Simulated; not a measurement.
# linear Cr chain under tension and compression, part 2 of 3

Wanted: energy, moment and open channels of the linear Cr chain from 12 % compression to 30 % stretch.

DFT LDA, plane waves, PAW; relaxation of a chain's period (the session's first sound run).

So far, absolute moment (μB): step 2 (relaxation of atoms and period) 5.05.

### Step 3. The chain at a fixed length, period over the relaxed period 0.88, k-mesh 1×1×34

This step: DFT LDA, plane waves, PAW; channels and complex bands of a perfect chain.

The period is set to 0.88 times the relaxed one: shorter bonds widen the bands.

The cell differs from the one that the last finished run ended in (c 2.682 → 2.360 Å).

File input.yaml:

```yaml
crystal:
  lattice:
    - [7.5, 0.0, 0.0]
    - [0.0, 7.5, 0.0]
    - [0.0, 0.0, 2.3597920459]
  atoms:
    - { symbol: Cr, position: [0.5, 0.5, 0.0], spin: 4.09 }
magnetization:
  spin_polarized: true
kpoints:
  mp_grid: { grid: [1, 1, 34] }
scf:
  occupations: { method: fermi_dirac, width: 0.05 }
hamiltonian:
  xc: lda
output:
  transmission:
    e_range: [-2, 2]
    de: 0.035
    kmesh: [1, 1]
    reduced_basis: true
    leads: [[0, 0]]
  stress: true
```

The run is started by

```console
dft run input.yaml --threads 4 --pin off --max-ram 8192MiB --backend cpu --events-out ev --progress --plain --runs-dir out
```

Numbers of over 12 decimals in the logs are rounded to 6 here.

The log of the run:

```text
[...]
Crystal: 1 atoms, lattice volume = 132.738 Å³
Basis set: ecut = 420 eV, 2583 PW (Γ)
Bands: 14, of which v1, the nominal top of the filled ones, is band 7 counted from 1 (6 counted from 0)
Symmetry: 16 space group operations
[...]
k-points: 18 of 34
[...]
Starting moments: Σ|m| = 4.09 μB on 1 of 1 site
[...]
SCF iter   1: F=—  HF=-3318.454880 eV  |F-HF|=—  |Δ(HF+E_count)|=         —  Δρ=2.23e-2 (↑2.23e-2 ↓1.26e-2)  dr2=4.60e-1  dr2_m=2.70e-1  M=3.810 μB ∫|m|=3.810 μB  β_m=0.30  ethr=3.10e-3  ⟨swp⟩=5.4  Hψ=2597  notcnv=0
[...]
SCF iter  14: F=-3318.254490 eV  HF=-3318.254490 eV  |F-HF|=8.31e-10  |Δ(HF+E_count)|=   2.83e-9  Δρ=7.24e-7 (↑7.24e-7 ↓1.74e-7)  dr2=8.83e-10  dr2_m=1.32e-10  M=4.979 μB ∫|m|=4.979 μB  ethr=1.05e-10  ⟨swp⟩=4.2  Hψ=1925  notcnv=0
SCF 1 converged in 14 iterations: F = -3318.254490 eV  dr2 = 8.83e-10
[...]
transmission: 6 of 36 steps passed
transmission: 9 of 36 steps passed
[...]
transmission: 36 of 36 steps passed
SCF converged after 14 iterations
Magnetization: 4.9787 μB (9.4893 up, 4.5107 down)
Absolute magnetization: 4.9792 μB (∫|ρ↑−ρ↓|, with the PAW one-centre terms)
[...]
Per-site moments (μB) at R_I (Å): [(3.731357, 0.973414)]
Free energy (F): -3318.254490 eV
[...]
Internal energy: -3318.245449 eV  (E = F + TS)
E sigma→0 (E₀):  -3318.249969 eV
Entropy (-TS):   -0.009041 eV (-9.041 meV/atom)
Fermi energy:    -1.679432 eV
[...]
--- Stress (GPa, compression-positive) ---
       -0.179448       0.000000       0.000000
        0.000000      -0.179448       0.000000
        0.000000       0.000000       5.781905
  P = ⅓ Tr σ = 1.8077 GPa (18.077 kbar)
--- Band table (eV; the first three rows and the last of 36) ---
  k-point 0 ↑: bands = [... 3 lower, -45.2055, -6.2901, -4.0668, -3.2988, -3.2880, -1.4297, -1.4297, -0.8082, ... 3 higher]
  k-point 1 ↑: bands = [... 3 lower, -45.2139, -6.2518, -4.0509, -3.2918, -3.2812, -1.5405, -1.5405, -0.6968, ... 3 higher]
  k-point 2 ↑: bands = [... 3 lower, -45.2388, -6.1372, -4.0035, -3.2712, -3.2609, -1.7690, -1.7690, -0.4651, ... 3 higher]
  k-point 17 ↓: bands = [... 3 lower, -41.4339, -1.5268, -1.5268, 1.2034, 1.2083, 1.4112, 2.7775, 6.5700, ... 3 higher]
--- Transmission ---
  basis      : 497 plane waves across, 3 finite elements along
  points     : 1, standing for a mesh of 1 x 1
  filling    : by the input's occupations and mesh, since the crystals that have channels conduct as metals do. If one of these is a semiconductor, that mesh has misplaced its level
  energies   : 115 from -2.000000 to 1.990000 eV about the Fermi level, 0.035000 eV apart; the leads are filled to 0.000000 eV, and channels, transmission and decay are at -0.005000 eV
  crystal 0  : Cr1, at the sites [0, 0], period 2.3598 Å: whole cells are its period
    offset         : up to 0.0000 Å between an atom of the period and one for which it stands
    filled         : 10.6 meV under the level at which it is neutral
    channels       : 3.000000e0 up, 1.000000e0 down
    conductance    : 2.7652e14 S/m² at 300 K; may be off by some 0.0 % by where its bands' edges are placed, 0.1 % from the distance to neutral
```

The job ended after 21 s (4 threads of Arm Neoverse V1, shared host; peak memory 0.45 GiB).

The column dr2 measures how far the density is from self-consistency, as an energy; F and HF (Harris–Foulkes) agree once it is small.

Numbers from this step:

* energy at zero smearing: -3318.2500 eV
* total moment: 4.979 μB
* absolute moment: 4.979 μB
* channels at the energy nearest the Fermi level, spin up: 3
* channels at the energy nearest the Fermi level, spin down: 1
* conductance of the lead as this run defines it: 2.007 G₀
* band gap: 0 eV

The open channels of the lead by energy, zero at the Fermi level:

| energy (eV) | spin up | spin down |
| --- | --- | --- |
| -2.000 | 4 | 1 |
| -1.895 | 4 | 1 |
| -1.790 | 4 | 1 |
| -1.685 | 4 | 1 |
| -1.615 | 5 | 1 |
| -1.510 | 6 | 1 |
| -1.405 | 6 | 1 |
| -1.300 | 6 | 1 |
| -1.195 | 6 | 1 |
| -1.090 | 6 | 1 |
| -0.985 | 6 | 1 |
| -0.915 | 6 | 1 |
| -0.810 | 6 | 1 |
| -0.705 | 4 | 1 |
| -0.600 | 4 | 1 |
| -0.495 | 4 | 1 |
| -0.390 | 4 | 1 |
| -0.285 | 4 | 1 |
| -0.215 | 4 | 1 |
| -0.110 | 3 | 1 |
| -0.005 | 3 | 1 |
| 0.100 | 3 | 1 |
| 0.205 | 3 | 4 |
| 0.310 | 1 | 4 |
| 0.415 | 1 | 4 |
| 0.485 | 1 | 4 |
| 0.590 | 1 | 4 |
| 0.695 | 1 | 4 |
| 0.800 | 1 | 4 |
| 0.905 | 3 | 4 |
| 1.010 | 3 | 4 |
| 1.115 | 3 | 4 |
| 1.185 | 3 | 4 |
| 1.290 | 3 | 4 |
| 1.395 | 3 | 4 |
| 1.500 | 3 | 4 |
| 1.605 | 3 | 5 |
| 1.710 | 3 | 6 |
| 1.815 | 3 | 6 |
| 1.885 | 3 | 6 |

Site moment by atom:

| atom | site moment (μB) |
| --- | --- |
| Cr1 | 3.73 |

At the computed energy nearest the Fermi level there are 3 spin-up and 1 spin-down channels, and the thermal average gives 2.01 G₀.

### Step 4. At a set period, period over the relaxed period 0.92, k-mesh 1×1×33

The period is set to 0.92 times the relaxed one: shorter bonds widen the bands.

The cell differs from the one that the last finished run ended in (c 2.360 → 2.467 Å).

input.yaml, as its differences from that of step 3:

```diff
@@ -4,3 +4,3 @@
     - [0.0, 7.5, 0.0]
-    - [0.0, 0.0, 2.3597920459]
+    - [0.0, 0.0, 2.4670553207]
   atoms:
@@ -10,3 +10,3 @@
 kpoints:
-  mp_grid: { grid: [1, 1, 34] }
+  mp_grid: { grid: [1, 1, 33] }
 scf:
```

The log of the run:

```text
[...]
Crystal: 1 atoms, lattice volume = 138.772 Å³
Basis set: ecut = 420 eV, 2697 PW (Γ)
Bands: 14, of which v1, the nominal top of the filled ones, is band 7 counted from 1 (6 counted from 0)
Symmetry: 16 space group operations
[...]
k-points: 17 of 33
[...]
Starting moments: Σ|m| = 4.09 μB on 1 of 1 site
[...]
--- Transmission ---
  basis      : 497 plane waves across, 4 finite elements along
  points     : 1, standing for a mesh of 1 x 1
[...]
crystal 0  : Cr1, at the sites [0, 0], period 2.4671 Å: whole cells are its period
[...]
filled         : 0.4 meV under the level at which it is neutral
    channels       : 3.000000e0 up, 1.000000e0 down
[...]
[key lines of the parts left out:]
SCF converged after 9 iterations
Magnetization: 5.0135 μB (9.5067 up, 4.4933 down)
Free energy (F): -3318.425683 eV
Fermi energy:    -1.877124 eV
P = ⅓ Tr σ = 0.9567 GPa (9.567 kbar)
```

Elapsed: 28 s, on 4 threads; peak memory 0.53 GiB.

At the computed energy nearest the Fermi level there are 3 spin-up and 1 spin-down channels, and the thermal average gives 2.00 G₀.

### Step 5. The chain at a fixed length, period over the relaxed period 0.96, k-mesh 1×1×32

The period is set to 0.96 times the relaxed one: shorter bonds widen the bands.

The cell differs from the one that the last finished run ended in (c 2.467 → 2.574 Å).

input.yaml, as its differences from that of step 4:

```diff
@@ -4,3 +4,3 @@
     - [0.0, 7.5, 0.0]
-    - [0.0, 0.0, 2.4670553207]
+    - [0.0, 0.0, 2.5743185955]
   atoms:
@@ -10,3 +10,3 @@
 kpoints:
-  mp_grid: { grid: [1, 1, 33] }
+  mp_grid: { grid: [1, 1, 32] }
 scf:
```

The log of the run:

```text
[...]
Crystal: 1 atoms, lattice volume = 144.805 Å³
Basis set: ecut = 420 eV, 2849 PW (Γ)
Bands: 14, of which v1, the nominal top of the filled ones, is band 7 counted from 1 (6 counted from 0)
Symmetry: 16 space group operations
[...]
k-points: 17 of 32
[...]
Starting moments: Σ|m| = 4.09 μB on 1 of 1 site
[...]
--- Transmission ---
  basis      : 497 plane waves across, 4 finite elements along
  points     : 1, standing for a mesh of 1 x 1
[...]
crystal 0  : Cr1, at the sites [0, 0], period 2.5743 Å: whole cells are its period
[...]
filled         : 0.8 meV under the level at which it is neutral
    channels       : 3.000000e0 up, 1.000000e0 down
[...]
[key lines of the parts left out:]
SCF converged after 8 iterations
Magnetization: 5.0531 μB (9.5266 up, 4.4734 down)
Free energy (F): -3318.511566 eV
Fermi energy:    -2.052682 eV
P = ⅓ Tr σ = 0.3224 GPa (3.224 kbar)
```

Wall time 27 s (4 threads); peak memory 0.52 GiB; 96 s of CPU time.

At the computed energy nearest the Fermi level there are 3 spin-up and 1 spin-down channels, and the thermal average gives 2.00 G₀.

### Step 6. At a set period, period over the relaxed period 1, k-mesh 1×1×30

The period is set to 1.0 times the relaxed one, as the point of reference.

input.yaml, as its differences from that of step 5:

```diff
@@ -4,3 +4,3 @@
     - [0.0, 7.5, 0.0]
-    - [0.0, 0.0, 2.5743185955]
+    - [0.0, 0.0, 2.6815818703]
   atoms:
@@ -10,3 +10,3 @@
 kpoints:
-  mp_grid: { grid: [1, 1, 32] }
+  mp_grid: { grid: [1, 1, 30] }
 scf:
```

The log of the run:

```text
[...]
Crystal: 1 atoms, lattice volume = 150.839 Å³
Basis set: ecut = 420 eV, 3009 PW (Γ)
Bands: 14, of which v1, the nominal top of the filled ones, is band 7 counted from 1 (6 counted from 0)
Symmetry: 16 space group operations
[...]
k-points: 16 of 30
[...]
Starting moments: Σ|m| = 4.09 μB on 1 of 1 site
[...]
--- Transmission ---
  basis      : 497 plane waves across, 4 finite elements along
  points     : 1, standing for a mesh of 1 x 1
[...]
crystal 0  : Cr1, at the sites [0, 0], period 2.6816 Å: whole cells are its period
[...]
filled         : 0.2 meV under the level at which it is neutral
    channels       : 3.000000e0 up, 1.000000e0 down
[...]
[key lines of the parts left out:]
SCF converged after 9 iterations
Magnetization: 5.0273 μB (9.5136 up, 4.4864 down)
Free energy (F): -3318.534267 eV
Fermi energy:    -2.208309 eV
P = ⅓ Tr σ = -0.1362 GPa (-1.362 kbar)
```

It took 21 s on 4 threads; peak memory 0.47 GiB.

At the computed energy nearest the Fermi level there are 3 spin-up and 1 spin-down channels, and the thermal average gives 1.98 G₀.

### Step 7. At a set period, period over the relaxed period 1.04, k-mesh 1×1×29

The period is set to 1.04 times the relaxed one: longer bonds narrow the bands.

The cell differs from the one that the last finished run ended in (c 2.682 → 2.789 Å).

input.yaml, as its differences from that of step 6:

```diff
@@ -4,3 +4,3 @@
     - [0.0, 7.5, 0.0]
-    - [0.0, 0.0, 2.6815818703]
+    - [0.0, 0.0, 2.7888451451]
   atoms:
@@ -10,3 +10,3 @@
 kpoints:
-  mp_grid: { grid: [1, 1, 30] }
+  mp_grid: { grid: [1, 1, 29] }
 scf:
```

The log of the run:

```text
[...]
Crystal: 1 atoms, lattice volume = 156.873 Å³
Basis set: ecut = 420 eV, 3129 PW (Γ)
Bands: 14, of which v1, the nominal top of the filled ones, is band 7 counted from 1 (6 counted from 0)
Symmetry: 16 space group operations
[...]
k-points: 15 of 29
[...]
Starting moments: Σ|m| = 4.09 μB on 1 of 1 site
[...]
--- Transmission ---
  basis      : 497 plane waves across, 4 finite elements along
  points     : 1, standing for a mesh of 1 x 1
[...]
crystal 0  : Cr1, at the sites [0, 0], period 2.7888 Å: whole cells are its period
[...]
filled         : 3.4 meV over the level at which it is neutral
    channels       : 3.000000e0 up, 1.000000e0 down
[...]
[key lines of the parts left out:]
SCF converged after 8 iterations
Magnetization: 5.0873 μB (9.5437 up, 4.4563 down)
Free energy (F): -3318.518802 eV
Fermi energy:    -2.327164 eV
P = ⅓ Tr σ = -0.4245 GPa (-4.245 kbar)
```

Run time: 19 s. Hardware: 4 threads; peak memory 0.46 GiB.

At the computed energy nearest the Fermi level there are 3 spin-up and 1 spin-down channels, and the thermal average gives 1.94 G₀. The change of length costs 0.016 eV a cell and leaves an absolute moment of 5.09 μB a cell.

For the conductance of the lead as this run defines it, step 3 gave 2.01 G₀; this run, with period over the relaxed period 1.04 and k-mesh 1×1×29, gives 1.94 G₀ (-3 %).

### Step 8. At a set period, period over the relaxed period 1.08, k-mesh 1×1×28

The period is set to 1.08 times the relaxed one: longer bonds narrow the bands.

The cell differs from the one that the last finished run ended in (c 2.789 → 2.896 Å).

input.yaml, as its differences from that of step 7:

```diff
@@ -4,3 +4,3 @@
     - [0.0, 7.5, 0.0]
-    - [0.0, 0.0, 2.7888451451]
+    - [0.0, 0.0, 2.8961084199]
   atoms:
@@ -10,3 +10,3 @@
 kpoints:
-  mp_grid: { grid: [1, 1, 29] }
+  mp_grid: { grid: [1, 1, 28] }
 scf:
```

The log of the run:

```text
[...]
Crystal: 1 atoms, lattice volume = 162.906 Å³
Basis set: ecut = 420 eV, 3185 PW (Γ)
Bands: 14, of which v1, the nominal top of the filled ones, is band 7 counted from 1 (6 counted from 0)
Symmetry: 16 space group operations
[...]
k-points: 15 of 28
[...]
Starting moments: Σ|m| = 4.09 μB on 1 of 1 site
[...]
--- Transmission ---
  basis      : 497 plane waves across, 4 finite elements along
  points     : 1, standing for a mesh of 1 x 1
[...]
crystal 0  : Cr1, at the sites [0, 0], period 2.8961 Å: whole cells are its period
[...]
filled         : 7.7 meV under the level at which it is neutral
    channels       : 3.000000e0 up, 1.000000e0 down
[...]
[key lines of the parts left out:]
SCF converged after 8 iterations
Magnetization: 5.0962 μB (9.5481 up, 4.4519 down)
Free energy (F): -3318.472639 eV
Fermi energy:    -2.475843 eV
P = ⅓ Tr σ = -0.6241 GPa (-6.241 kbar)
```

Wall time 15 s (4 threads); peak memory 0.41 GiB; 50 s of CPU time.

At the computed energy nearest the Fermi level there are 3 spin-up and 1 spin-down channels, and the thermal average gives 1.91 G₀. The change of length costs 0.064 eV a cell and leaves an absolute moment of 5.10 μB a cell.

For the conductance of the lead as this run defines it, step 3 gave 2.01 G₀; this run, with period over the relaxed period 1.08 and k-mesh 1×1×28, gives 1.91 G₀ (-5 %).

### Step 9. The chain at a fixed length, period over the relaxed period 1.13, k-mesh 1×1×27

The period is set to 1.13 times the relaxed one: longer bonds narrow the bands.

The cell differs from the one that the last finished run ended in (c 2.896 → 3.030 Å).

input.yaml, as its differences from that of step 8:

```diff
@@ -4,3 +4,3 @@
     - [0.0, 7.5, 0.0]
-    - [0.0, 0.0, 2.8961084199]
+    - [0.0, 0.0, 3.0301875134]
   atoms:
@@ -10,3 +10,3 @@
 kpoints:
-  mp_grid: { grid: [1, 1, 28] }
+  mp_grid: { grid: [1, 1, 27] }
 scf:
```

The log of the run:

```text
[...]
Crystal: 1 atoms, lattice volume = 170.448 Å³
Basis set: ecut = 420 eV, 3339 PW (Γ)
Bands: 14, of which v1, the nominal top of the filled ones, is band 7 counted from 1 (6 counted from 0)
Symmetry: 16 space group operations
[...]
k-points: 14 of 27
[...]
Starting moments: Σ|m| = 4.09 μB on 1 of 1 site
[...]
--- Transmission ---
  basis      : 497 plane waves across, 4 finite elements along
  points     : 1, standing for a mesh of 1 x 1
[...]
crystal 0  : Cr1, at the sites [0, 0], period 3.0302 Å: whole cells are its period
[...]
filled         : 13.9 meV over the level at which it is neutral
    channels       : 3.000000e0 up, 1.000000e0 down
[...]
[key lines of the parts left out:]
SCF converged after 9 iterations
Magnetization: 5.1361 μB (9.5681 up, 4.4319 down)
Free energy (F): -3318.392934 eV
Fermi energy:    -2.535464 eV
P = ⅓ Tr σ = -0.7598 GPa (-7.598 kbar)
```

Run time: 15 s. Hardware: 4 threads; peak memory 0.42 GiB; 52 s of CPU time.

At the computed energy nearest the Fermi level there are 3 spin-up and 1 spin-down channels, and the thermal average gives 1.71 G₀. The change of length costs 0.144 eV a cell and leaves an absolute moment of 5.14 μB a cell.

For the conductance of the lead as this run defines it, step 3 gave 2.01 G₀; this run, with period over the relaxed period 1.13 and k-mesh 1×1×27, gives 1.71 G₀ (-15 %).

### Step 10. At a set period, period over the relaxed period 1.2, k-mesh 1×1×25

The period is set to 1.2 times the relaxed one: longer bonds narrow the bands.

The cell differs from the one that the last finished run ended in (c 3.030 → 3.218 Å).

input.yaml, as its differences from that of step 9:

```diff
@@ -4,3 +4,3 @@
     - [0.0, 7.5, 0.0]
-    - [0.0, 0.0, 3.0301875134]
+    - [0.0, 0.0, 3.2178982444]
   atoms:
@@ -10,3 +10,3 @@
 kpoints:
-  mp_grid: { grid: [1, 1, 27] }
+  mp_grid: { grid: [1, 1, 25] }
 scf:
```

The log of the run:

```text
[...]
Crystal: 1 atoms, lattice volume = 181.007 Å³
Basis set: ecut = 420 eV, 3563 PW (Γ)
Bands: 14, of which v1, the nominal top of the filled ones, is band 7 counted from 1 (6 counted from 0)
Symmetry: 16 space group operations
[...]
k-points: 13 of 25
[...]
Starting moments: Σ|m| = 4.09 μB on 1 of 1 site
[...]
--- Transmission ---
  basis      : 497 plane waves across, 4 finite elements along
  points     : 1, standing for a mesh of 1 x 1
[...]
crystal 0  : Cr1, at the sites [0, 0], period 3.2179 Å: whole cells are its period
[...]
filled         : 13.7 meV over the level at which it is neutral
    channels       : 3.000000e0 up, 1.000000e0 down
[...]
[key lines of the parts left out:]
SCF converged after 8 iterations
Magnetization: 5.2232 μB (9.6116 up, 4.3884 down)
Free energy (F): -3318.261619 eV
Fermi energy:    -2.669120 eV
P = ⅓ Tr σ = -0.8261 GPa (-8.261 kbar)
```

Wall time 14 s (4 threads); peak memory 0.42 GiB; 49 s of CPU time.

At the computed energy nearest the Fermi level there are 3 spin-up and 1 spin-down channels, and the thermal average gives 1.45 G₀. The change of length costs 0.277 eV a cell and leaves an absolute moment of 5.22 μB a cell.

Between step 3 and this run (period over the relaxed period 1.2 and k-mesh 1×1×25) the value for the conductance of the lead as this run defines it moves from 2.01 G₀ to 1.45 G₀ (-28 %).

[end of part 2 of 3]

[Logs are printed without paths, hosts, clocks, repeated set-up lines and the standing remarks that a program may print on its own settings, such as how far it seeks lower states.]

[Hosts, paths, dates, database ids (printed as entryN), source tags and the programs' standing remarks are cut or masked in the printed files.]
